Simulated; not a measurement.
# C(111) with different end groups on 100 % of the top atoms (PBE, PAW set soft_1)

How far can end groups move the ionisation potential of C(111)?

All values are computed: unnamed code, PBE, plane waves, PAW set soft_1, scalar-relativistic unless marked; slabs or sheets with vacuum, the vacuum level from the planar mean of the electrostatic potential. 2×2 cells of six atomic planes, hydrogen on the lower face and on the remaining top atoms, dipole correction on.

| group | ionisation potential, upper face (eV) | lower (H) face (eV) | difference (eV) | dipole a group against H (D) |
| --- | --- | --- | --- | --- |
| H | 3.73 | 3.69 | +0.04 | -0.01 |
| Li | 4.14 | 2.79 | +1.35 | -0.20 |
| OH | 4.35 | 2.63 | +1.72 | -0.25 |
| F | 7.91 | 3.26 | +4.65 | -0.68 |

The same valence top is seen through two surface dipoles, so the difference of the faces isolates the group. It runs from +0.04 eV (H) to +4.65 eV (F). A group that leaves negative charge outermost raises the barrier, and one that ends in positive charge lowers it.

**Worked step.** ΔΦ = −μ/(ε₀A), with μ the dipole of one cell along the outward normal; in working units μ (D) = −ΔΦ (eV) × A (Å²) / 37.7. For F: −(+4.65) × 22.0 / 37.7 = -2.71 D a cell, shared by 4 groups: -0.68 D each.

Where a group brings filled states above the slab's valence band, the valence top is that state. Semilocal levels lie too high, so differences are more trustworthy than the values.

In 2 of the 8 runs the program warns that some density reaches the dipole ramp in the vacuum, so their vacuum levels can be a little off.

Wall times in the study that this comes from, which may hold more runs than are used here (PBE, k-mesh 6×6×1, cutoff 420 eV), on shared hosts:

| run | formula | atoms | hardware | wall time |
| --- | --- | --- | --- | --- |
| relaxation of atoms | HC3 | 32 | 4 threads of Intel Xeon at 2.70GHz | 25 s |
| SCF, states at listed k-points and DOS | HC3 | 32 | 4 threads of Intel Xeon at 2.70GHz | 50 s |
| relaxation of atoms | LiHC6 | 32 | 4 threads of Arm Neoverse V1 | 46 s |
| SCF, states at listed k-points and DOS | LiHC6 | 32 | 4 threads of Arm Neoverse V1 | 89 s |
| relaxation of atoms | H2C6O | 36 | 4 threads of Intel Xeon at 2.50GHz (Skylake/Cascade Lake) | 4.4 min |
| SCF, states at listed k-points and DOS | H2C6O | 36 | 4 threads of Intel Xeon at 2.50GHz (Skylake/Cascade Lake) | 2.8 min |
| relaxation of atoms | HC6F | 32 | 4 threads of AMD EPYC (Zen 3) | 88 s |
| SCF, states at listed k-points and DOS | HC6F | 32 | 4 threads of AMD EPYC (Zen 3) | 2.7 min |
